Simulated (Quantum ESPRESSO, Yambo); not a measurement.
# A GW chain in Yambo: GeH (chair-type functionalised monolayer), part 2 of 3

Wanted: ground state, empty states, screening and self-energy for GeH (chair-type functionalised monolayer).

Quantum ESPRESSO 7.5 and Yambo 5.3.0; PBE and many-body steps on it, plane waves. Known limits of the many-body steps: not at the basis limit; no spin-orbit coupling.

So far. Step 3 (Ground state): The gap is direct, at Γ.

## 4. Bands along the symmetry lines

Level of this step: DFT, PBE, plane waves, norm-conserving pseudopotentials (Quantum ESPRESSO).

The cheap functional maps the bands first; the places of the edges decide which points the dearer methods must see.

pw.in

```
&control
  calculation = 'bands'
  prefix = 'x'
  outdir = 'o'
  pseudo_dir = 'pseudo'
/
&system
  ibrav = 0
  nat = 4
  ntyp = 2
  ecutwfc = 116.0
  nbnd = 29
  force_symmorphic = .true.
/
&electrons
  conv_thr = 1e-9
  electron_maxstep = 80
  diago_full_acc = .true.
  diago_thr_init = 5e-6
/
ATOMIC_SPECIES
  Ge 72.63 Ge.upf
  H 1.008 H.upf
CELL_PARAMETERS angstrom
  4.0708848537 0.0000000001 0.0000000000
  -2.0354424269 3.5254896992 0.0000000000
  0.0000000000 0.0000000000 17.0000000000
ATOMIC_POSITIONS crystal
  Ge 0.3333333333 0.6666666667 0.5216105840
  Ge 0.6666666667 0.3333333333 0.4783894160
  H 0.3333333333 0.6666666667 0.6128565588
  H 0.6666666667 0.3333333333 0.3871434412
K_POINTS crystal
  25
  0.00000000 0.00000000 0.00000000 1
  0.06250000 0.00000000 0.00000000 1
  0.12500000 0.00000000 0.00000000 1
  0.18750000 0.00000000 0.00000000 1
  0.25000000 0.00000000 0.00000000 1
  0.31250000 0.00000000 0.00000000 1
  0.37500000 0.00000000 0.00000000 1
  0.43750000 0.00000000 0.00000000 1
  0.50000000 0.00000000 0.00000000 1
  0.47916667 0.04166667 0.00000000 1
  0.45833333 0.08333333 0.00000000 1
  0.43750000 0.12500000 0.00000000 1
  0.41666666 0.16666666 0.00000000 1
  0.39583333 0.20833333 0.00000000 1
  0.37500000 0.25000000 0.00000000 1
  0.35416666 0.29166666 0.00000000 1
  0.33333333 0.33333333 0.00000000 1
  0.29166666 0.29166666 0.00000000 1
  0.25000000 0.25000000 0.00000000 1
  0.20833333 0.20833333 0.00000000 1
  0.16666666 0.16666666 0.00000000 1
  0.12500000 0.12500000 0.00000000 1
  0.08333333 0.08333333 0.00000000 1
  0.04166667 0.04166667 0.00000000 1
  0.00000000 0.00000000 0.00000000 1
```

Started as:

```
OMP_NUM_THREADS=1 mpirun -n 8 pw.x -nk 8 -in pw.in > pw.out
```

The program printed:

```text
[banner, memory and clock lines left out]
Program PWSCF v.7.5 starts

     Atomic positions and unit cell read from directory:
     o/x.save/

     Message from routine setup:
     using ibrav=0 with symmetry is DISCOURAGED, use correct ibrav instead

     G-vector sticks info

     bravais-lattice index     =            0
     lattice parameter (alat)  =       7.6929  a.u.
     unit-cell volume          =    1646.4699 (a.u.)^3
     number of atoms/cell      =            4
     number of atomic types    =            2
     number of electrons       =        46.00
     number of Kohn-Sham states=           29
     kinetic-energy cutoff     =     116.0000  Ry
     charge density cutoff     =     464.0000  Ry
     Exchange-correlation= PBE
                           (   1   4   3   4   0   0   0)

     celldm(1)=   7.692857  celldm(2)=   0.000000  celldm(3)=   0.000000
     celldm(4)=   0.000000  celldm(5)=   0.000000  celldm(6)=   0.000000

     crystal axes: (cart. coord. in units of alat)
               a(1) = (   1.000000   0.000000   0.000000 )
               a(2) = (  -0.500000   0.866025   0.000000 )
               a(3) = (   0.000000   0.000000   4.175996 )

     reciprocal axes: (cart. coord. in units 2 pi/alat)
               b(1) = (  1.000000  0.577350 -0.000000 )
               b(2) = ( -0.000000  1.154701  0.000000 )
               b(3) = (  0.000000 -0.000000  0.239464 )
     Pseudo is Norm-conserving + core correction, Zval = 22.0
     Generated using ONCVPSP code by D. R. Hamann
     Using radial grid of 1560 points,  6 beta functions with:
     Pseudo is Norm-conserving, Zval =  1.0
     Generated using ONCVPSP code by D. R. Hamann
     Using radial grid of 1166 points,  3 beta functions with:
     Ge               22.00    72.63000     Ge( 1.00)
     H                 1.00     1.00800     H ( 1.00)

     12 Sym. Ops., with inversion, found

   Cartesian axes

     site n.     atom                  positions (alat units)
         1        Ge     tau(   1) = (  -0.0000000   0.5773503   2.1782439  )
         2        Ge     tau(   2) = (   0.5000000   0.2886751   1.9977524  )
         3        H      tau(   3) = (  -0.0000000   0.5773503   2.5592867  )
         4        H      tau(   4) = (   0.5000000   0.2886751   1.6167096  )

     number of k points=    25
                       cart. coord. in units 2pi/alat
        k(    1) = (   0.0000000   0.0000000   0.0000000), wk =   0.0800000
        k(    2) = (   0.0625000   0.0360844   0.0000000), wk =   0.0800000
        k(    3) = (   0.1250000   0.0721688   0.0000000), wk =   0.0800000
[...]
[... 13 further rows ...]
        k(   24) = (   0.0416667   0.0721688   0.0000000), wk =   0.0800000
        k(   25) = (   0.0000000   0.0000000   0.0000000), wk =   0.0800000

     Dense  grid:   277967 G-vectors     FFT dimensions: (  54,  54, 225)

     The potential is recalculated from file :
     o/x.save/charge-density

     Starting wfcs are   28 randomized atomic wfcs +    1 random wfcs

     Band Structure Calculation

     End of band structure calculation

          k = 0.0000 0.0000 0.0000 ( 34725 PWs)   bands (ev):

  -165.0924-165.0908-112.2398-112.2398-112.2310-112.2310-112.1932-112.1927
   -26.0877 -26.0877 -26.0219 -26.0219 -25.9950 -25.9469 -25.8568 -25.8568
   -25.8402 -25.8402 -13.1278  -8.2700  -4.5254  -2.0911  -2.0911  -1.0819
     1.7735   2.0456   2.0456   2.2589   3.2625

          k = 0.0625 0.0361 0.0000 ( 34693 PWs)   bands (ev):

  -165.0924-165.0908-112.2398-112.2397-112.2311-112.2310-112.1932-112.1927
   -26.0899 -26.0891 -26.0198 -26.0188 -25.9958 -25.9460 -25.8604 -25.8600
[...]
1.8120   1.8993   2.1986   2.3829   3.3259

          k = 0.1250 0.0722 0.0000 ( 34713 PWs)   bands (ev):

  -165.0923-165.0908-112.2399-112.2395-112.2313-112.2309-112.1931-112.1927
[...]
1.8252   1.9394   2.5903   2.6086   3.4699

[...]
k = 0.0417 0.0722 0.0000 ( 34675 PWs)   bands (ev):

  -165.0924-165.0908-112.2398-112.2397-112.2311-112.2310-112.1932-112.1927
[...]
1.8255   1.8583   2.2615   2.4079   3.3443

          k = 0.0000 0.0000 0.0000 ( 34725 PWs)   bands (ev):

  -165.0924-165.0908-112.2398-112.2398-112.2310-112.2310-112.1932-112.1927
   -26.0877 -26.0877 -26.0219 -26.0219 -25.9950 -25.9469 -25.8568 -25.8568
   -25.8402 -25.8402 -13.1278  -8.2700  -4.5254  -2.0911  -2.0911  -1.0819
     1.7735   2.0456   2.0456   2.2589   3.2625

     XML data file, pseudopotentials, collected wavefunctions
```

It took 21 s on 8 MPI ranks of Arm Neoverse V1, shared host; peak memory 1.8 GiB.

Numbers from this step:

| Property | Result |
| --- | --- |
| gap | 1.009 eV |
| k of the valence top | 0, 0, 0 |
| k of the conduction bottom | 0, 0, 0 |
| least direct gap | 1.009 eV |

The gap is 1.009 eV, as in the run before at this level.

Electronic bands along the path, in eV, zero at the top of the highest filled band:

```tsv
point	band 20	band 21	band 22	band 23	band 24	band 25	band 26	band 27
Γ	-6.18	-2.43	0.00	0.00	1.01	3.86	4.14	4.14
halfway	-6.42	-2.89	-2.49	-0.89	2.27	4.34	4.47	5.54
M	-7.65	-3.56	-2.75	-1.48	1.95	3.84	4.75	6.62
halfway	-7.80	-3.43	-2.81	-2.40	3.57	4.02	4.92	5.34
K	-8.37	-3.17	-3.00	-3.00	4.39	4.59	4.59	6.75
halfway	-6.56	-3.00	-2.59	-1.54	3.68	3.81	4.52	5.30
Γ	-6.18	-2.43	0.00	0.00	1.01	3.86	4.14	4.14
```

The electronic bands as a text plot (rows in eV, shown from -8.0 to 4.3 only):

```
    4.1 |++++++++++++++++++++++++++++++++  +++++++++   ++++++++++
    3.6 |                          +                +++++++++
    3.1 |                        ++                    +++
    2.5 |      +++              +                         +++
    2.0 |    ++   ++++++++++++++
    1.5 | +++                                                +++
    1.0 |+                                                      +
    0.5 |
    0.0 |****                                                ****
   -0.5 | ********                                        ******
   -1.1 |         *****                                ***
   -1.6 |    **        **********                   ***   ***
   -2.1 |      ***               **              ***
   -2.6 |*****************************     **********************
   -3.1 |         *****             *******************
   -3.6 |              *************
   -4.1 |
   -4.7 |
   -5.2 |
   -5.7 |
   -6.2 |************                                  **********
   -6.7 |            **                          ******
   -7.2 |              *****                  ***
   -7.7 |                   **********     ***
         Γ                   M           K                      Γ
```

## 5. Empty states on the mesh, 6×6×1 mesh, 92 bands

The sums over transitions need many empty states on a uniform mesh; this step solves for them.

pw.in

```
&control
  calculation = 'nscf'
  prefix = 'x'
  outdir = 'o'
  pseudo_dir = 'pseudo'
/
&system
  ibrav = 0
  nat = 4
  ntyp = 2
  ecutwfc = 116.0
  nbnd = 92
  force_symmorphic = .true.
/
&electrons
  conv_thr = 1e-9
  electron_maxstep = 80
  diago_full_acc = .true.
  diago_thr_init = 5e-6
/
ATOMIC_SPECIES
  Ge 72.63 Ge.upf
  H 1.008 H.upf
CELL_PARAMETERS angstrom
  4.0708848537 0.0000000001 0.0000000000
  -2.0354424269 3.5254896992 0.0000000000
  0.0000000000 0.0000000000 17.0000000000
ATOMIC_POSITIONS crystal
  Ge 0.3333333333 0.6666666667 0.5216105840
  Ge 0.6666666667 0.3333333333 0.4783894160
  H 0.3333333333 0.6666666667 0.6128565588
  H 0.6666666667 0.3333333333 0.3871434412
K_POINTS automatic
  6 6 1 0 0 0
```

Started as:

```
OMP_NUM_THREADS=1 mpirun -n 8 pw.x -nk 4 -in pw.in > pw.out
```

The program printed:

```text
[banner, memory and clock lines left out]
Program PWSCF v.7.5 starts

     Atomic positions and unit cell read from directory:
     o/x.save/

     Message from routine setup:
     using ibrav=0 with symmetry is DISCOURAGED, use correct ibrav instead

     bravais-lattice index     =            0
     lattice parameter (alat)  =       7.6929  a.u.
     unit-cell volume          =    1646.4699 (a.u.)^3
     number of atoms/cell      =            4
     number of atomic types    =            2
     number of electrons       =        46.00
     number of Kohn-Sham states=           92
     kinetic-energy cutoff     =     116.0000  Ry
     charge density cutoff     =     464.0000  Ry
     Exchange-correlation= PBE
                           (   1   4   3   4   0   0   0)

     celldm(1)=   7.692857  celldm(2)=   0.000000  celldm(3)=   0.000000
     celldm(4)=   0.000000  celldm(5)=   0.000000  celldm(6)=   0.000000

     crystal axes: (cart. coord. in units of alat)
               a(1) = (   1.000000   0.000000   0.000000 )
               a(2) = (  -0.500000   0.866025   0.000000 )
               a(3) = (   0.000000   0.000000   4.175996 )

     reciprocal axes: (cart. coord. in units 2 pi/alat)
               b(1) = (  1.000000  0.577350 -0.000000 )
               b(2) = ( -0.000000  1.154701  0.000000 )
               b(3) = (  0.000000 -0.000000  0.239464 )
     Pseudo is Norm-conserving + core correction, Zval = 22.0
     Generated using ONCVPSP code by D. R. Hamann
     Using radial grid of 1560 points,  6 beta functions with:
     Pseudo is Norm-conserving, Zval =  1.0
     Generated using ONCVPSP code by D. R. Hamann
     Using radial grid of 1166 points,  3 beta functions with:
     Ge               22.00    72.63000     Ge( 1.00)
     H                 1.00     1.00800     H ( 1.00)

     12 Sym. Ops., with inversion, found

   Cartesian axes

     site n.     atom                  positions (alat units)
         1        Ge     tau(   1) = (  -0.0000000   0.5773503   2.1782439  )
         2        Ge     tau(   2) = (   0.5000000   0.2886751   1.9977524  )
         3        H      tau(   3) = (  -0.0000000   0.5773503   2.5592867  )
         4        H      tau(   4) = (   0.5000000   0.2886751   1.6167096  )

     number of k points=     7
                       cart. coord. in units 2pi/alat
        k(    1) = (   0.0000000   0.0000000   0.0000000), wk =   0.0555556
        k(    2) = (  -0.0000000   0.1924501   0.0000000), wk =   0.3333333
        k(    3) = (  -0.0000000   0.3849002   0.0000000), wk =   0.3333333
        k(    4) = (   0.0000000  -0.5773503   0.0000000), wk =   0.1666667
        k(    5) = (   0.1666667   0.2886751   0.0000000), wk =   0.3333333
        k(    6) = (   0.1666667   0.4811252   0.0000000), wk =   0.6666667
        k(    7) = (   0.3333333   0.5773503   0.0000000), wk =   0.1111111

     Dense  grid:   277967 G-vectors     FFT dimensions: (  54,  54, 225)

     The potential is recalculated from file :
     o/x.save/charge-density

     Starting wfcs are   28 randomized atomic wfcs +   64 random wfcs

     Band Structure Calculation

     End of band structure calculation

          k = 0.0000 0.0000 0.0000 ( 34725 PWs)   bands (ev):

  -165.0924-165.0908-112.2398-112.2398-112.2310-112.2310-112.1932-112.1927
   -26.0877 -26.0877 -26.0219 -26.0219 -25.9950 -25.9469 -25.8568 -25.8568
   -25.8402 -25.8402 -13.1278  -8.2700  -4.5254  -2.0911  -2.0911  -1.0819
     1.7735   2.0456   2.0456   2.2589   3.2625   3.5817   5.2223   5.3784
[...]
23.8086  24.0396  24.0566  24.0616

          k =-0.0000 0.1925 0.0000 ( 34733 PWs)   bands (ev):

  -165.0923-165.0909-112.2399-112.2393-112.2315-112.2309-112.1931-112.1927
[...]
22.6392  23.0465  23.0983  23.8705

          k =-0.0000 0.3849 0.0000 ( 34745 PWs)   bands (ev):

  -165.0921-165.0911-112.2402-112.2383-112.2327-112.2306-112.1930-112.1927
[...]
20.2642  20.3884  20.7876  21.0256  21.2860  21.4056  21.4343  21.9127
    22.0525  22.2533  22.3111  22.4107  22.6276  22.6701  23.5140  23.7287
    23.8135  24.2506  24.5446  24.9983

          k = 0.0000-0.5774 0.0000 ( 34740 PWs)   bands (ev):

     [... further k-points ...]

     highest occupied, lowest unoccupied level (ev):    -2.0911   -1.0819

     XML data file, pseudopotentials, collected wavefunctions
```

It took 50 s on 8 MPI ranks; peak memory 1.7 GiB; 5.9 min of CPU time.

Numbers from this step:

| Item | Value |
| --- | --- |
| gap | 1.009 eV |
| k of the valence top | 0, 0, 0 |
| k of the conduction bottom | 0, 0, 0 |
| least direct gap | 1.009 eV |
| k points computed | 7 |
| lowest point of the top converged band, above the valence top | 25.96 eV |

On this mesh the gap is 1.009 eV.

## 6. Conversion and set-up

This step: Yambo 5.3.0; conversion and set-up on PBE, plane waves, norm-conserving pseudopotentials.

The states are converted to the many-body program's format and the q mesh is built.

Started as:

```
(cd o/x.save; p2y > p2y.log; mv SAVE ../..); yambo > setup.log
```

The program printed:

```text
 Yambo, version 5.3.0

 [02] CORE Variables Setup
 =========================

  [02.01] Unit cells
  ==================

  Cell kind             :  HCP
  Atoms in the cell     :  Ge  H
  number of Ge atoms    :  2
  number of H  atoms    :  2

  List of atomic masses
  Mass of Ge    :  72.63000
  Mass of H     :  1.008000

  List of atomic coordinates    : [cc]
  Ge1       : -0.44763E-09   4.4415       16.757      order 1
  Ge2       :   3.84643   2.22074  15.36842  order 2
  H1       : -0.44763E-09   4.4415       19.688      order 3
  H2       :   3.84643   2.22074  12.43712  order 4

  Alat factors          :   7.69286   6.66221  32.12534 [a.u.]
  Direct lattice volume :   1646.47    [a.u.]
  Direct lattice vectors:  A[ 1 ]  A[ 2 ]  A[ 3 ]
   A[ 1 ]:   1.0000      0.28365E-10   0.0000      [iru]
    7.6929      0.18897E-09   0.0000      [cc]
   A[ 2 ]: -0.500000  1.000000  0.000000  [iru]
  -3.846429  6.662210  0.000000  [cc]
   A[ 3 ]:  0.000000  0.000000  1.000000  [iru]
    0.00000   0.00000  32.12534  [cc]

  Recip. lattice volume :  0.150656 [a.u.]
  Recip. lattice vectors:  B[ 1 ]  B[ 2 ]  B[ 3 ]
   B[ 1 ]:  1.000000  0.500000  0.000000  [iku]
   0.816756  0.471554 -0.000000  [cc]
   B[ 2 ]: -0.28365E-10   1.0000       0.0000      [iku]
  -0.23167E-10  0.94311       0.0000      [cc]
   B[ 3 ]:  0.000000  0.000000  1.000000  [iku]
   0.000000 -0.000000  0.195583  [cc]

  [02.02] Symmetries
  ==================

  Inversion symmetry    : yes
  Spatial inversion     : yes
  Inversion index       :   7
  K-space Time-reversal : no
  Magnetic symmetries   : no
  Group table correct   : yes
  Symmetries units      :  [cc]

   [S  1]:   1.0000      0.22324E-26   0.0000     -0.53371E-16   1.0000       0.0000       0.0000       0.0000       1.0000
   [S  2]:   1.0000      0.49129E-10   0.0000      0.28365E-10  -1.0000       0.0000       0.0000       0.0000      -1.0000
   [S  3]: -0.500000  0.866025  0.000000 -0.866025 -0.500000  0.000000  0.000000  0.000000  1.000000
[...]
[S 11]:  0.500000  0.866025  0.000000  0.866025 -0.500000  0.000000  0.000000  0.000000  1.000000
   [S 12]:  0.500000 -0.866025  0.000000 -0.866025 -0.500000  0.000000  0.000000  0.000000  1.000000

  [02.03] Reciprocal space
  ========================

  nG shells         :  11768
  nG charge         :  277967
  nG WFs            :   39839
  nC WFs            :   34773
  G-vecs. in first 80 shells:  [ Number ]
     1    3    5    7    9   15   27   29   41
    53   55   67   79   81   93   95  101  113
   125  137  149  151  163  175  181  193  205
[...]
787   811   823   835   837   849   861   885
  ...
  Shell energy in first 80 shells:  [ mHa ]
[...]
3648.48      3677.10      3691.55      3748.78      3801.64      4002.54      4021.67      4050.28      4079.05
[...]
K/Q-points units:
  rlu = crystal or reduced units; cc = cartesian coordinates; iku = interal k-units

  K [1]          [rlu]:  0.000000  0.000000  0.000000
         WF components:   34725
  K [2]          [rlu]: -0.15889E-26  0.16667       0.0000
         WF components:   34733
  K [3]          [rlu]: -0.31778E-26  0.33333       0.0000
         WF components:   34745
  K [4]          [rlu]:  0.46858E-26 -0.50000       0.0000
         WF components:   34740
  K [5]          [rlu]:  0.166667  0.166667  0.000000
         WF components:   34759
  K [6]          [rlu]:  0.166667  0.333333  0.000000
         WF components:   34750
  K [7]          [rlu]:  0.333333  0.333333  0.000000
         WF components:   34773

  [02.05] Energies & Occupations
  ==============================

  [X] === General ===
  [X] Electronic Temperature                        :  0.000000  0.000000 [eV K]
  [X] Bosonic    Temperature                        :  0.000000  0.000000 [eV K]
  [X] Finite Temperature mode                       : no
  [X] El. density                                   :  0.18854E+24 [cm-3]
  [X] Fermi Level                                   : -2.091056 [eV]

  [X] === Gaps and Widths ===
  [X] Conduction Band Min                           :  1.009180 [eV]
  [X] Valence Band Max                              :  0.000000 [eV]
  [X] Filled Bands                                  :  23
  [X] Empty Bands                                   :   24   92
  [X] Direct Gap                                    :  1.009180 [eV]
  [X] Direct Gap localized at k                     :  1
  [X] Indirect Gap                                  :  1.009180 [eV]
  [X] Indirect Gap between kpts                     :  1  1
  [X] Last valence band width                       :  3.002854 [eV]
  [X] 1st conduction band width                     :  3.376296 [eV]

  E @ K [1]:  [eV]
  -163.0013 -162.9997 -110.1487 -110.1487 -110.1399 -110.1399 -110.1021 -110.1016
[...]
occ @ K [1]
[...]
E @ K [2]:  [eV]
[...]
occ @ K [2]
[...]
E @ K [3]:  [eV]
[...]
occ @ K [3]
[...]
E @ K [4]:  [eV]
[...]
occ @ K [4]
[...]
E @ K [5]:  [eV]
[...]
occ @ K [5]
[...]
E @ K [6]:  [eV]
[...]
occ @ K [6]
[...]
E @ K [7]:  [eV]
[...]
occ @ K [7]
[...]
0.000000  0.000000  0.000000  0.000000  0.000000  0.000000  0.000000  0.000000
   0.000000  0.000000  0.000000  0.000000  0.000000  0.000000  0.000000  0.000000

 [03] Transferred momenta grid and indexing
 ==========================================

 IBZ Q-points                                      :   7
 BZ  Q-points                                      :   36

 K/Q-points units:
 rlu = crystal or reduced units; cc = cartesian coordinates; iku = interal k-units

 Q [1]          [rlu]:  0.000000  0.000000  0.000000
 Q [2]          [rlu]: -0.10271E-16  0.16667       0.0000
 Q [3]          [rlu]: -0.20543E-16  0.33333       0.0000
 Q [4]          [rlu]:  0.30814E-16 -0.50000       0.0000
 Q [5]          [rlu]:  0.166667  0.166667  0.000000
 Q [6]          [rlu]:  0.166667  0.333333  0.000000
 Q [7]          [rlu]:  0.333333  0.333333  0.000000

  [03.01] X indexes
  =================

   [03.01.01] Sigma indexes
   ========================

 [06] Game Over & Game summary
```

Hardware: 1 MPI rank.

(Part 2 of 3 ends here.)

[Paths, hosts, dates, memory and timing lines, banners, echoed tables and standing remarks are left out of the program output.]

[Logs are printed without paths, hosts, clocks, repeated set-up lines and the standing remarks that a program may print on its own settings, such as how far it seeks lower states.]

[Runs of the session that timed out or met a known fault of the program may be left out.]

[Hosts, paths, dates, database ids (printed as entryN), source tags and the programs' standing remarks are cut or masked in the printed files.]
